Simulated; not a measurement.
# From contact to tunnelling in a linear Hf chain, part 2 of 5

How fast does the current decay across a gap in a linear Hf chain?

DFT PBE, plane waves, PAW; relaxation of a chain's period (the session's first sound run).

So far. Step 2 (The relaxed wire): The cell's length comes to 2.600 Å with an absolute moment of 0.17 μB a cell. That is -20 % against the start, more than a small adjustment.

### 3. The perfect wire

This step: DFT PBE, plane waves, PAW; channels and complex bands of a perfect chain.

At the relaxed period the Bloch states of the perfect chain are found at each energy: those that move forward count the open channels, and those that decay describe how a disturbance dies away inside the wire itself. An energy step of 0.035 eV is under the 0.039 eV that the program asks for its thermal average at 300 K.

Input file input.yaml:

```yaml
crystal:
  lattice:
    - [7.5, 0.0, 0.0]
    - [0.0, 7.5, 0.0]
    - [0.0, 0.0, 2.600242519]
  atoms:
    - { symbol: Hf, position: [0.5, 0.5, 0.0], spin: 0.17 }
magnetization:
  spin_polarized: true
kpoints:
  mp_grid: { grid: [1, 1, 31] }
scf:
  occupations: { method: fermi_dirac, width: 0.05 }
hamiltonian:
  xc: pbe
output:
  transmission:
    e_range: [-2, 2]
    de: 0.035
    kmesh: [1, 1]
    reduced_basis: true
    leads: [[0, 0]]
```

Started as:

```console
dft run input.yaml --threads 4 --pin off --max-ram 8192MiB --backend cpu --events-out ev --progress --plain --runs-dir out
```

Numbers of over 12 decimals in the logs are rounded to 6 here.

The program printed:

```text
[...]
Crystal: 1 atoms, lattice volume = 146.264 Å³
Basis set: ecut = 420 eV, 2873 PW (Γ)
Bands: 18, of which v1, the nominal top of the filled ones, is band 13 counted from 1 (12 counted from 0)
Symmetry: 16 space group operations
[...]
k-points: 16 of 31
[...]
Starting moments: Σ|m| = 0.17 μB on 1 of 1 site
[...]
SCF iter   1: F=—  HF=-15717.083033 eV  |F-HF|=—  |Δ(HF+E_count)|=         —  Δρ=1.51e-2 (↑1.49e-2 ↓1.51e-2)  dr2=2.18e0  dr2_m=1.61e-3  M=0.071 μB ∫|m|=0.071 μB  β_m=0.30  ethr=3.10e-3  ⟨swp⟩=5.8  Hψ=2571  notcnv=0
[...]
SCF iter  13: F=-15717.178241 eV  HF=-15717.178241 eV  |F-HF|=2.73e-11  |Δ(HF+E_count)|=  8.29e-10  Δρ=1.61e-7 (↑1.44e-7 ↓1.61e-7)  dr2=4.47e-11  dr2_m=1.85e-11  M=0.215 μB ∫|m|=0.215 μB  ethr=2.29e-12  ⟨swp⟩=2.8  Hψ=1942  notcnv=0
SCF 1 converged in 13 iterations: F = -15717.178241 eV  dr2 = 4.47e-11
[...]
the search or the solves at the SCF's close seem to have found levels that the self-consistency loop had missed (the run counts 1). By its estimate they hold under 1e-12 electrons; where the run keeps them, the occupations were computed again with them
transmission: 8 of 48 steps passed
transmission: 12 of 48 steps passed
[...]
transmission: 48 of 48 steps passed
SCF converged after 13 iterations
Magnetization: 0.2151 μB (13.1075 up, 12.8925 down)
Absolute magnetization: 0.2161 μB (∫|ρ↑−ρ↓|, with the PAW one-centre terms)
[...]
Per-site moments (μB) at R_I (Å): [(0.076387, 1.072600)]
Free energy (F): -15717.178241 eV
[...]
Internal energy: -15717.156992 eV  (E = F + TS)
E sigma→0 (E₀):  -15717.167617 eV
Entropy (-TS):   -0.021249 eV (-21.249 meV/atom)
Fermi energy:    0.353823 eV
[...]
--- Band table (eV; the first three rows and the last of 32) ---
  k-point 0 ↑: bands = [... 9 lower, -12.1562, -11.9464, -3.5720, -0.7210, 0.2671, 0.4974, 1.4653, 1.4653, ... 1 higher]
  k-point 1 ↑: bands = [... 9 lower, -12.1549, -11.9497, -3.5144, -0.6790, 0.2838, 0.5136, 1.4603, 1.4603, ... 1 higher]
  k-point 2 ↑: bands = [... 9 lower, -12.1510, -11.9593, -3.3461, -0.5508, 0.3339, 0.5619, 1.4415, 1.4415, ... 1 higher]
  k-point 15 ↓: bands = [... 9 lower, -11.9997, -11.9997, -1.0035, -1.0035, 2.0063, 2.6561, 2.6995, 3.9509, ... 1 higher]
--- Transmission ---
  basis      : 497 plane waves across, 4 finite elements along
  points     : 1, standing for a mesh of 1 x 1
  filling    : by the input's occupations and mesh, since the crystals that have channels conduct as metals do. If one of these is a semiconductor, that mesh has misplaced its level
  energies   : 115 from -2.000000 to 1.990000 eV about the Fermi level, 0.035000 eV apart; the leads are filled to 0.000000 eV, and channels, transmission and decay are at -0.005000 eV
  crystal 0  : Hf1, at the sites [0, 0], period 2.6002 Å: whole cells are its period
    offset         : up to 0.0000 Å between an atom of the period and one for which it stands
    filled         : 11.8 meV over the level at which it is neutral
    channels       : 5.000000e0 up, 4.000000e0 down
    conductance    : 6.1811e14 S/m² at 300 K; may be off by some 0.0 % by where its bands' edges are placed, 0.2 % from the distance to neutral
```

It took 31 s on 4 threads of Arm Neoverse V2, shared host; peak memory 0.55 GiB.

Numbers from this step:

```
energy at zero smearing                                   : -15717.1676 eV
total moment                                              : 0.2151 μB
absolute moment                                           : 0.2161 μB
channels at the energy nearest the Fermi level, spin up   : 5
channels at the energy nearest the Fermi level, spin down : 4
conductance of the lead as this run defines it            : 4.487 G₀
band gap                                                  : 0 eV
```

Table of open channels of the lead by energy, zero at the Fermi level:

```csv
energy (eV),spin up,spin down
-2.000,1,1
-1.895,1,1
-1.790,1,1
-1.685,1,1
-1.615,1,1
-1.510,1,1
-1.405,3,1
-1.300,3,3
-1.195,3,3
-1.090,3,3
-0.985,4,3
-0.915,4,4
-0.810,4,4
-0.705,4,4
-0.600,4,4
-0.495,4,4
-0.390,4,4
-0.285,4,4
-0.215,4,4
-0.110,4,4
-0.005,5,4
0.100,5,4
0.205,6,5
0.310,6,6
0.415,6,6
0.485,6,6
0.590,6,6
0.695,6,6
0.800,6,6
0.905,6,6
1.010,6,6
1.115,4,6
1.185,4,6
1.290,4,4
1.395,4,4
1.500,4,4
1.605,3,4
1.710,3,3
1.815,3,3
1.885,3,3
```

Spin up; the slowest values at each energy, most degenerate partners merged, listed up to 1.5 1/Å. The Im kz of the slowest decaying states by energy, zero at the Fermi level:

```csv
energy (eV),decay 1 (Å⁻¹),decay 2 (Å⁻¹),decay 3 (Å⁻¹),decay 4 (Å⁻¹)
-2.000,0.320,0.386,0.792,0.846
-1.790,0.253,0.335,0.750,0.806
-1.615,0.178,0.288,0.713,0.772
-1.405,0.223,0.665,0.728,0.995
-1.195,0.133,0.613,0.680,0.964
-0.985,0.555,0.628,0.932,1.05
-0.810,0.500,0.580,0.904,1.03
-0.600,0.424,0.515,0.869,1.00
-0.390,0.328,0.439,0.832,0.976
-0.215,0.215,0.362,0.800,0.952
-0.005,0.235,0.758,0.922,1.14
0.205,0.712,0.891,1.11,1.25
0.415,0.660,0.859,1.09,1.23
0.590,0.611,0.832,1.06,1.21
0.800,0.538,0.797,1.03,1.18
1.010,0.431,0.761,1.01,1.16
1.185,0.267,0.729,0.981,1.14
1.395,0.327,0.689,0.950,1.11
1.605,0.0631,0.352,0.647,0.918
1.815,0.106,0.363,0.601,0.884
```

Spin down; the slowest values at each energy, most degenerate partners merged, listed up to 1.5 1/Å. The Im kz of the slowest decaying states by energy, zero at the Fermi level:

```csv
energy (eV),decay 1 (Å⁻¹),decay 2 (Å⁻¹),decay 3 (Å⁻¹),decay 4 (Å⁻¹)
-2.000,0.341,0.415,0.832,0.856
-1.790,0.281,0.366,0.793,0.818
-1.615,0.217,0.322,0.759,0.784
-1.405,0.0870,0.261,0.715,0.741
-1.195,0.187,0.668,0.694,0.980
-0.985,0.0536,0.616,0.643,0.949
-0.810,0.568,0.597,0.922,1.04
-0.600,0.504,0.535,0.888,1.01
-0.390,0.429,0.463,0.852,0.983
-0.215,0.353,0.391,0.820,0.959
-0.005,0.228,0.280,0.780,0.930
0.205,0.0282,0.737,0.899,1.12
0.415,0.688,0.868,1.10,1.23
0.590,0.644,0.840,1.08,1.22
0.800,0.581,0.806,1.05,1.19
1.010,0.498,0.770,1.02,1.17
1.185,0.384,0.739,0.995,1.15
1.395,0.301,0.700,0.964,1.12
1.605,0.339,0.658,0.933,1.10
1.815,0.0696,0.356,0.613,0.900
```

By hand: the program gives 6.1811 × 10^14 S/m² over the cell's cross-section of 56.25 Å² = 5.625 × 10^-19 m², so one cell conducts 3.477 × 10^-4 S. Divided by G0 = 2e²/h = 7.748 × 10^-5 S this is 4.49 G0, a resistance of 2.88 kΩ.

At the computed energy nearest the Fermi level there are 5 spin-up and 4 spin-down channels, and the thermal average gives 4.49 G₀.

### 4. Transmission, stretch of the bond -0.2 Å

This step: DFT PBE, plane waves, PAW; transmission of a junction in a chain.

System of this step: linear Hf chain. The cell holds 12 atoms: 12 Hf. Cell: a = 7.500 Å, b = 7.500 Å, c = 31.003 Å, α = 90.0°, β = 90.0°, γ = 90.0°. Vacuum lies along a and b. The structure's axis is c.

The cell is now read as a scatterer between two semi-infinite leads, named by two sites one period apart. The scattering states in its self-consistent potential are matched to the leads' states at each energy. One point across is taken, as for a wire in vacuum.

Input file input.yaml:

```yaml
crystal:
  lattice:
    - [7.5, 0.0, 0.0]
    - [0.0, 7.5, 0.0]
    - [0.0, 0.0, 31.0029102285]
  atoms:
    - { symbol: Hf, position: [0.5, 0.5, 0.0], spin: 0.17 }
    - { symbol: Hf, position: [0.5, 0.5, 0.083870917], spin: 0.17 }
    - { symbol: Hf, position: [0.5, 0.5, 0.167741835], spin: 0.17 }
    - { symbol: Hf, position: [0.5, 0.5, 0.251612752], spin: 0.17 }
    - { symbol: Hf, position: [0.5, 0.5, 0.335483669], spin: 0.17 }
    - { symbol: Hf, position: [0.5, 0.5, 0.419354586], spin: 0.17 }
    - { symbol: Hf, position: [0.5, 0.5, 0.496774496], spin: 0.17 }
    - { symbol: Hf, position: [0.5, 0.5, 0.580645414], spin: 0.17 }
    - { symbol: Hf, position: [0.5, 0.5, 0.664516331], spin: 0.17 }
    - { symbol: Hf, position: [0.5, 0.5, 0.748387248], spin: 0.17 }
    - { symbol: Hf, position: [0.5, 0.5, 0.832258165], spin: 0.17 }
    - { symbol: Hf, position: [0.5, 0.5, 0.916129083], spin: 0.17 }
magnetization:
  spin_polarized: true
kpoints:
  mp_grid: { grid: [1, 1, 4] }
scf:
  occupations: { method: fermi_dirac, width: 0.05 }
hamiltonian:
  xc: pbe
output:
  transmission:
    e_range: [-2, 2]
    de: 0.035
    kmesh: [1, 1]
    reduced_basis: true
    leads: [[11, 0]]
  dos: { projected: true, e_range: [-4, 3] }
  write_potential: true
  write_density: true
  volumetric_format: npy
```

The program printed:

```text
[...]
Crystal: 12 atoms, lattice volume = 1743.914 Å³
Basis set: ecut = 420 eV, 34127 PW (Γ)
Bands: 189, of which v1, the nominal top of the filled ones, is band 156 counted from 1 (155 counted from 0)
Symmetry: 16 space group operations
[...]
k-points: 3 of 4
[...]
Starting moments: Σ|m| = 2.04 μB on 12 of 12 sites
[...]
SCF iter   1: F=—  HF=-188603.910737 eV  |F-HF|=—  |Δ(HF+E_count)|=         —  Δρ=1.55e-2 (↑1.50e-2 ↓1.55e-2)  dr2=2.79e1  dr2_m=2.56e-2  M=0.533 μB ∫|m|=0.534 μB  β_m=0.30  ethr=3.10e-3  ⟨swp⟩=7.0  Hψ=3844  notcnv=0
[...]
SCF iter  24: F=-188606.007484 eV  HF=-188606.007484 eV  |F-HF|=9.87e-9  |Δ(HF+E_count)|=   3.41e-9  Δρ=2.63e-7 (↑2.63e-7 ↓1.39e-7)  dr2=1.17e-8  dr2_m=3.04e-10  M=2.215 μB ∫|m|=2.228 μB  ethr=6.94e-12  ⟨swp⟩=3.0  Hψ=2926  notcnv=0
SCF 1 converged in 24 iterations: F = -188606.007484 eV  dr2 = 1.17e-8
[...]
transmission: 78 of 468 steps passed
transmission: 117 of 468 steps passed
[...]
transmission: 468 of 468 steps passed
WARN: The output density's exchange-correlation potential varies sharply where the density is thin. Do not read a vacuum level from v_tot or v_xc, or from such a field of the output density. On a cell that repeats whose density bears no net charge and no dipole along the vacuum's axis use v_es (v_loc + v_h of the components); under efield.dipole_correction with no amplitude use v_es + v_field, which holds any externa [...]
SCF converged after 24 iterations
Magnetization: 2.2148 μB (157.1074 up, 154.8926 down)
Absolute magnetization: 2.2392 μB (∫|ρ↑−ρ↓|, with the PAW one-centre terms)
[...]
Per-site moments (μB) at R_I (Å): [(0.062535, 1.072600), (0.051597, 1.072600), (0.064081, 1.072600), (0.053390, 1.072600), (0.090465, 1.072600), (0.078251, 0.990100), (0.078251, 0.990100), (0.090465, 1.072600), (0.053390, 1.072600), (0.064081, 1.072600), (0.051597, 1.072600), (0.062535, 1.072600)]
Free energy (F): -188606.007484 eV
[...]
Internal energy: -188605.754067 eV  (E = F + TS)
E sigma→0 (E₀):  -188605.880776 eV
Entropy (-TS):   -0.253417 eV (-21.118 meV/atom)
Fermi energy:    0.369677 eV
[...]
--- Band table (eV; the first three rows and the last of 6) ---
  k-point 0 ↑: bands = [... 152 lower, 0.0370, 0.0821, 0.2878, 0.3973, 0.4251, 0.4726, 0.4726, 0.5146, ... 29 higher]
  k-point 1 ↑: bands = [... 152 lower, -0.0989, 0.2393, 0.2930, 0.3060, 0.3060, 0.3631, 0.3691, 0.4744, ... 29 higher]
  k-point 2 ↑: bands = [... 152 lower, 0.0757, 0.0757, 0.1268, 0.1268, 0.3007, 0.3421, 0.5373, 0.5380, ... 29 higher]
  k-point 2 ↓: bands = [... 152 lower, 0.1489, 0.1489, 0.2220, 0.2220, 0.5090, 0.5251, 0.5892, 0.5900, ... 29 higher]
--- Transmission ---
  basis      : 497 plane waves across, 39 finite elements along
  points     : 1, standing for a mesh of 1 x 1
[...]
crystal 0  : Hf1, at the sites [11, 0], period 2.6002 Å, over 31.20 Å; its Hamiltonian steps by up to 22.5 meV
[...]
filled         : 2.8 meV under the level at which it is neutral
    channels       : 5.000000e0 up, 4.000000e0 down
[...]
junction   : crystal 0 to crystal 0, -0.60 to 27.80 Å
    transmission   : 4.408036e0 up, 3.829738e0 down
    error estimate : 2.284777e-3 up, 7.443615e-4 down from the reduction of the transverse basis, at the most 1.659703e-2 at 1.045000 eV
    conductance    : 5.6542e14 S/m² at 300 K (5.6697e14 on every other energy)
    error estimate : 0.3 % from the energy spacing and 0.0 % from band edges of the leads and from resonances (wavevectors taken as independent; lower de), 0.0 % from the reduction of the transverse basis, 3.0 % from the steps of its leads' Hamiltonians or their offsets (lay more layers), 0.2 % from the distance to neutral
    resistance     : 1.1282e-4 Ω µm² beyond half of each lead's own
```

The job ended after 4 min (4 threads; peak memory 5.6 GiB; 15 min of CPU time).

This step gave:

```
energy at zero smearing                                       : -188605.8808 eV
total moment                                                  : 2.215 μB
absolute moment                                               : 2.239 μB
transmission at the energy nearest the Fermi level, spin up   : 4.408
transmission at the energy nearest the Fermi level, spin down : 3.830
step of the lead's Hamiltonian                                : 22.5 meV
conductance of the lead as this run defines it                : 4.469 G₀
conductance of the junction                                   : 4.105 G₀
```

Table of transmission by energy, zero at the Fermi level:

```csv
energy (eV),spin up,spin down
-2.00,0.998,1.000
-1.90,1.000,1.000
-1.79,1.000,0.999
-1.69,0.998,0.999
-1.58,0.995,0.998
-1.48,0.992,0.998
-1.37,1.79,0.999
-1.23,2.50,2.54
-1.12,2.63,2.54
-1.02,3.14,2.59
-0.92,3.47,3.39
-0.81,3.62,3.63
-0.70,3.72,3.69
-0.60,3.78,3.70
-0.49,3.82,3.70
-0.39,3.84,3.70
-0.28,3.83,3.72
-0.18,3.81,3.76
-0.07,3.77,3.80
-0.01,4.41,3.83
0.07,4.62,3.85
0.17,5.58,4.73
0.28,5.64,5.87
0.38,5.68,5.79
0.48,5.73,5.77
0.59,5.77,5.72
0.62,5.78,5.71
0.69,5.77,5.67
0.80,5.70,5.66
0.91,5.57,5.69
1.01,5.55,5.72
1.11,3.60,5.59
1.22,3.54,3.73
1.36,3.45,3.56
1.47,3.25,3.45
1.57,1.82,3.28
1.60,2.59,3.17
1.68,2.58,2.67
1.78,2.51,2.64
1.89,2.41,2.60
1.99,2.25,2.50
```

Open channels of the lead against energy, zero at the Fermi level:

```csv
energy (eV),spin up,spin down
-2.00,1,1
-1.90,1,1
-1.79,1,1
-1.69,1,1
-1.58,1,1
-1.48,1,1
-1.37,3,1
-1.23,3,3
-1.12,3,3
-1.02,4,3
-0.92,4,4
-0.81,4,4
-0.70,4,4
-0.60,4,4
-0.49,4,4
-0.39,4,4
-0.28,4,4
-0.18,4,4
-0.07,4,4
-0.01,5,4
0.07,5,4
0.17,6,5
0.28,6,6
0.38,6,6
0.48,6,6
0.59,6,6
0.69,6,6
0.80,6,6
0.91,6,6
1.01,6,6
1.11,4,6
1.22,4,6
1.36,4,4
1.47,4,4
1.57,3,4
1.68,3,3
1.78,3,3
1.89,3,3
1.99,3,3
```

Projected DOS an atom over height of the atomic layer and energy from the Fermi level. Layers: Hf Hf Hf Hf Hf Hf Hf Hf Hf Hf Hf Hf (hydrogen named only where alone); broadened by a Gaussian of 0.15 eV, since few k-points sample the long cell.

Values in states/eV, 22 rows by 12 columns, each cell a mean:
```
1.91 1.53 1.66 1.85 1.26 1.26 1.85 1.66 1.53 1.91 1.75 1.75
2.43 2.52 2.21 2.68 2.20 2.20 2.68 2.21 2.52 2.43 2.52 2.52
2.95 2.73 2.86 3.05 2.47 2.47 3.05 2.86 2.73 2.95 2.83 2.83
3.11 2.85 3.01 3.15 2.52 2.52 3.15 3.01 2.85 3.11 2.87 2.87
3.49 3.82 3.42 3.73 3.19 3.19 3.73 3.42 3.82 3.49 3.62 3.62
3.21 3.60 3.12 3.39 3.02 3.02 3.39 3.12 3.60 3.21 3.44 3.44
1.91 2.12 1.95 2.22 1.89 1.89 2.22 1.95 2.12 1.91 2.10 2.10
1.75 1.42 1.61 1.77 1.24 1.24 1.77 1.61 1.42 1.75 1.47 1.47
1.84 1.63 1.98 1.70 1.31 1.31 1.70 1.98 1.63 1.84 1.77 1.77
2.08 2.16 2.42 1.90 1.75 1.75 1.90 2.42 2.16 2.08 2.27 2.27
2.39 2.56 2.20 1.78 2.22 2.22 1.78 2.20 2.56 2.39 2.22 2.22
1.88 1.79 1.60 1.83 2.71 2.71 1.83 1.60 1.79 1.88 1.93 1.93
0.64 0.66 0.74 0.98 1.47 1.47 0.98 0.74 0.66 0.64 0.63 0.63
0.31 0.30 0.33 0.33 0.40 0.40 0.33 0.33 0.30 0.31 0.30 0.30
0.28 0.32 0.29 0.30 0.31 0.31 0.30 0.29 0.32 0.28 0.31 0.31
0.28 0.33 0.30 0.30 0.31 0.31 0.30 0.30 0.33 0.28 0.31 0.31
0.33 0.32 0.29 0.33 0.31 0.31 0.33 0.29 0.32 0.33 0.30 0.30
0.36 0.34 0.30 0.35 0.33 0.33 0.35 0.30 0.34 0.36 0.32 0.32
0.36 0.33 0.36 0.40 0.36 0.36 0.40 0.36 0.33 0.36 0.40 0.40
0.42 0.42 0.46 0.49 0.44 0.44 0.49 0.46 0.42 0.42 0.46 0.46
0.64 0.68 0.70 0.67 0.56 0.56 0.67 0.70 0.68 0.64 0.60 0.60
0.71 0.70 0.66 0.62 0.51 0.51 0.62 0.66 0.70 0.71 0.72 0.72
```
Columns: height of the atomic layer (Å) from 2.60 to 31.0; rows upwards: energy from the Fermi level (eV) from -3.98 to 1.47.

By hand: the program gives 5.6542 × 10^14 S/m² over the cell's cross-section of 56.25 Å² = 5.625 × 10^-19 m², so one cell conducts 3.180 × 10^-4 S. Divided by G0 = 2e²/h = 7.748 × 10^-5 S this is 4.10 G0, a resistance of 3.14 kΩ.

The conductance is 4.10 G₀, with 5 spin-up and 4 spin-down channels open in the lead. The lead's Hamiltonian steps by 22.5 meV, which the program lets pass, though it counts in the error estimate.

[end of part 2 of 5]

[Logs are printed without paths, hosts, clocks, repeated set-up lines and the standing remarks that a program may print on its own settings, such as how far it seeks lower states.]

[Hosts, paths, dates, database ids (printed as entryN), source tags and the programs' standing remarks are cut or masked in the printed files.]
